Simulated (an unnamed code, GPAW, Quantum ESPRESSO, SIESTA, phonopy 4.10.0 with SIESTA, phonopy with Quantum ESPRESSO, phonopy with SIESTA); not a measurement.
## RbSbS3 (Pm-3m): zone-centre modes from displaced atoms: force constants by phonopy, SIESTA LDA DZP

phonopy 4.10.0 with SIESTA 5.4.2; DFT LDA, numerical atomic orbitals (DZP), PseudoDojo norm-conserving pseudopotentials converted to PSML.

The structure was built from a prototype and need not be the compound's stable phase.

It takes space group Pm-3m (No. 221, cubic). The conventional cell has a = 5.022 Å, b = 5.022 Å, c = 5.022 Å, α = 90.00°, β = 90.00°, γ = 90.00°. Rb has 12 S at 3.55 Å nearest. Nearest to Sb lie 6 S at 2.51 Å. Nearest to S lie 2 Sb at 2.51 Å and 4 Rb at 3.55 Å. Farther neighbours and most contacts between anions are not listed.

Numbers from this step:

- highest optical zone-centre mode (no LO-TO term): 264.6 cm⁻¹
- lowest optical zone-centre mode: -100.5 cm⁻¹

No LO-TO term; unit eigenvectors of the mass-weighted matrix. The modes at Γ (shares of kinetic energy by element, %) (negative means imaginary):

| mode | frequency (cm⁻¹) | symmetry | Rb % | Sb % | S % |
| --- | --- | --- | --- | --- | --- |
| 1 | -100.5 | T1u | 4 | 40 | 56 |
| 2 | -100.5 | T1u | 4 | 40 | 56 |
| 3 | -100.5 | T1u | 4 | 40 | 56 |
| 4 | -36.4 | T2u | 0 | 0 | 100 |
| 5 | -36.4 | T2u | 0 | 0 | 100 |
| 6 | -36.4 | T2u | 0 | 0 | 100 |
| 7 | 0.0 | T1u | 28 | 40 | 32 |
| 8 | 0.0 | T1u | 28 | 40 | 32 |
| 9 | 0.0 | T1u | 28 | 40 | 32 |
| 10 | 88.3 | T1u | 68 | 6 | 26 |
| 11 | 88.3 | T1u | 68 | 6 | 26 |
| 12 | 88.3 | T1u | 68 | 6 | 26 |
| 13 | 264.6 | T1u | 0 | 13 | 87 |
| 14 | 264.6 | T1u | 0 | 13 | 87 |
| 15 | 264.6 | T1u | 0 | 13 | 87 |

The highest optical mode goes from 217 cm⁻¹ in the first level to 265 cm⁻¹ in the same cell.

**Question.** Which input gives these results?

The system, level and task follow from the heading and the kind of results. Meshes, cutoffs and thresholds can't be read from the results; these are the ones that the run used.

phonons.py

```python
import numpy as np
import phonopy

ph = phonopy.load('phonopy_disp.yaml', produce_fc=False, is_nac=False)
f = np.load('forces.npy')
ph.forces = f - f.mean(axis=1, keepdims=True)
ph.produce_force_constants()
ph.symmetrize_force_constants()
ph.run_qpoints([[0, 0, 0]])
print('THz', np.round(ph.qpoints.frequencies[0], 3))
ph.set_irreps([0, 0, 0], degeneracy_tolerance=0.05)
ph.show_irreps()
```

On the command line:

```console
> python phonons.py
```

Run time: 5.7 min on 4 threads of Arm Neoverse V1, shared host (SIESTA, forces on displaced supercells, LDA, RbSbS3, 5 atoms, k-mesh 8×8×8, basis DZP, supercell 1×1×1).

[Host names and launcher messages were left out of these logs when they were recorded.]

[Logs are printed without paths, hosts, clocks, repeated set-up lines and the standing remarks that a program may print on its own settings, such as how far it seeks lower states.]

[Hosts, paths, dates, database ids (printed as entryN), source tags and the programs' standing remarks are cut or masked in the printed files.]

[This study's Quantum ESPRESSO runs used version 7.5.]
